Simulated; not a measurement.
# Sensitivity of the G0W0 gap of Ga2Se3 (alpha (ferroelectric) quintuple layer)

A base run on Ga2Se3 (alpha (ferroelectric) quintuple layer), then changed inputs.

Main program and level: unnamed code; G0W0 on PBE, plane waves, PAW; PAW set soft_1.

Most raw output is cut from this account.

In doubt: GW ran without a cut-off Coulomb interaction for the vacuum (step 4), so the values of those runs are not to be relied on.

**1. Set-up**

The cell holds 5 atoms: 3 Se and 2 Ga. Its edges and angles: a = 3.842 Å, b = 3.842 Å, c = 35.900 Å, α = 90.0°, β = 90.0°, γ = 120.0°. Vacuum lies along c.

The structure was relaxed with PBE. The runs that relaxed it are not among those shown. The Coulomb interaction is cut off across the vacuum.

**2. The base run: 3×3×1 mesh, 253 empty bands, screening to 39 eV, PAW set soft_1 files**

G0W0 replaces the xc potential by the self-energy, built once from these orbitals. Only a window of levels is corrected, while the sums run over the empty bands that the input names. This step takes PAW set soft_1 files.

input.yaml reads:

```yaml
crystal:
  lattice:
    - [3.8423570834, 0.0, 0.0]
    - [-1.9211785417, 3.3275788446, 0.0]
    - [0.0, 0.0, 35.9]
  atoms:
    - { symbol: Se, position: [0.0, 0.0, 0.5884270315] }
    - { symbol: Ga, position: [0.3333333333, 0.6666666667, 0.556571838] }
    - { symbol: Se, position: [0.3333333333, 0.6666666667, 0.4908311595] }
    - { symbol: Ga, position: [0.6666666667, 0.3333333333, 0.4462090722] }
    - { symbol: Se, position: [0.0, 0.0, 0.4115729685] }
  periodic: [true, true, false]
kpoints:
  mp_grid: { grid: [3, 3, 1] }
hamiltonian:
  xc: pbe
  pseudopotentials: { kind: paw, paw: { folder: soft_1 } }
scf:
  occupations: { method: fixed }
gw:
  n_empty_bands: 253
  ecut_chi: 39.0
  qp_bands: [v2, c2]
  qp_kpoints: band_edges
  screening: { model: contour_deformation }
```

Run with:

```sh
dft run input.yaml --threads 4 --pin off --max-ram 17510MiB --backend cpu --events-out ev --progress --plain --runs-dir out
```

Elapsed: 39 s, on 4 threads of Arm Neoverse V1, shared host; peak memory 2.3 GiB.

This step gave:

```
bands summed                                 : 290
plane waves in the screening matrix          : 211
q-points in the mesh                         : 9
G0W0 gap on the mesh                         : 1.693 eV
k of the valence top                         : 0, 0.3333, 0
k of the conduction bottom                   : 0, 0, 0
starting gap on the mesh                     : 1.076 eV
Z at the valence top                         : 0.7103
Z at the conduction bottom                   : 0.7388
least direct G0W0 gap on the computed points : 1.745 eV
```

The gap on the mesh goes from 1.08 eV to 1.69 eV, a correction of +0.62 eV. Between the two edge states, bare exchange in place of the xc potential would open the gap by 6.23 eV, and correlation takes back 5.62 eV.

**3. Variant: taller cell**

The cell differs from the one that the last finished run ended in (c 35.900 → 47.900 Å).

input.yaml, the sections that differ from step 2:

```yaml
crystal:
  lattice:
    - [3.8423570834, 0.0, 0.0]
    - [-1.9211785417, 3.3275788446, 0.0]
    - [0.0, 0.0, 47.9]
  atoms:
    - { symbol: Se, position: [0.0, 0.0, 0.5662741217] }
    - { symbol: Ga, position: [0.3333333333, 0.6666666667, 0.5423993525] }
    - { symbol: Se, position: [0.3333333333, 0.6666666667, 0.493128155] }
    - { symbol: Ga, position: [0.6666666667, 0.3333333333, 0.4596848788] }
    - { symbol: Se, position: [0.0, 0.0, 0.4337258783] }
  periodic: [true, true, false]
gw:
  n_empty_bands: 338
  ecut_chi: 39.0
  qp_bands: [v2, c2]
  qp_kpoints: band_edges
  screening: { model: contour_deformation }
# kpoints, hamiltonian, scf: as in step 2
```

It took 82 s on 4 threads; peak memory 3.6 GiB.

The G0W0 gap on the mesh is 1.692 eV.

Against the base:

```
        setting  base  variant
    empty bands   253      338
cell height (Å)  35.9     47.9
```

```
                                    quantity  variant   base
                    starting gap on the mesh    1.076  1.076
                        G0W0 gap on the mesh    1.692  1.693
least direct G0W0 gap on the computed points    1.744  1.745
                        Z at the valence top    0.710  0.710
                  Z at the conduction bottom    0.739  0.739
```

**4. Variant: repeated sheets, Coulomb interaction not cut**

The cell differs from the one that the last finished run ended in (c 47.900 → 22.400 Å).

input.yaml, the sections that differ from step 3:

```yaml
crystal:
  lattice:
    - [3.8423570834, 0.0, 0.0]
    - [-1.9211785417, 3.3275788446, 0.0]
    - [0.0, 0.0, 22.4]
  atoms:
    - { symbol: Se, position: [0.0, 0.0, 0.6417201085] }
    - { symbol: Ga, position: [0.3333333333, 0.6666666667, 0.5906664725] }
    - { symbol: Se, position: [0.3333333333, 0.6666666667, 0.4853052957] }
    - { symbol: Ga, position: [0.6666666667, 0.3333333333, 0.4137904327] }
    - { symbol: Se, position: [0.0, 0.0, 0.3582798915] }
  periodic: [true, true, true]
gw:
  n_empty_bands: 158
  ecut_chi: 39.0
  qp_bands: [v2, c2]
  qp_kpoints: band_edges
  screening: { model: contour_deformation }
# kpoints, hamiltonian, scf: as in step 3
```

The job ended after 13 s (4 threads; peak memory 1.2 GiB).

Against the base:

```
        setting               base  variant
    empty bands                253      158
cell height (Å)               35.9     22.4
Coulomb cut-off  across the vacuum     none
```

```
                                    quantity  variant   base
                    starting gap on the mesh    1.092  1.076
                        G0W0 gap on the mesh    1.799  1.693
least direct G0W0 gap on the computed points    1.833  1.745
                        Z at the valence top    0.714  0.710
                  Z at the conduction bottom    0.743  0.739
```

**5. Outcome**

```json
{
 "base": "1.69 eV, 39 s",
 "taller cell": "1.69 eV, 82 s",
 "repeated sheets, Coulomb interaction not cut": "1.80 eV, 13 s"
}
```

**Reading.** Taller cell: the gap moves by −0.001 eV and the time by a factor of 2.1. The variant differs from the base in empty bands and cell height together, so the change can't be laid to one of them. Repeated sheets, Coulomb interaction not cut: the gap moves by +0.11 eV and the time by a factor of 0.33; such settings are too crude to quote. The variant differs from the base in empty bands, cell height and Coulomb cut-off together, so the change can't be laid to one of them. All runs here use a coarse mesh and modest cutoffs; they test settings and are not final values. Mesh or cutoff lie under what a gap needs, so these runs test behaviour and cost; their gaps are not to be quoted. The mesh in the plane is coarse for a sheet; gap and any exciton binding can still move on denser ones. The many-body steps are scalar-relativistic: spin-orbit coupling is not in them.

[Paths, hosts, dates, memory and timing lines, banners, echoed tables and standing remarks are left out of the program output.]

[Logs are printed without paths, hosts, clocks, repeated set-up lines and the standing remarks that a program may print on its own settings, such as how far it seeks lower states.]

[Runs of the session that timed out or met a known fault of the program may be left out.]

[Cells called generated may have been cut or substituted from an entry of the Crystallography Open Database or the Materials Project.]

[Hosts, paths, dates, database ids (printed as entryN), source tags and the programs' standing remarks are cut or masked in the printed files.]
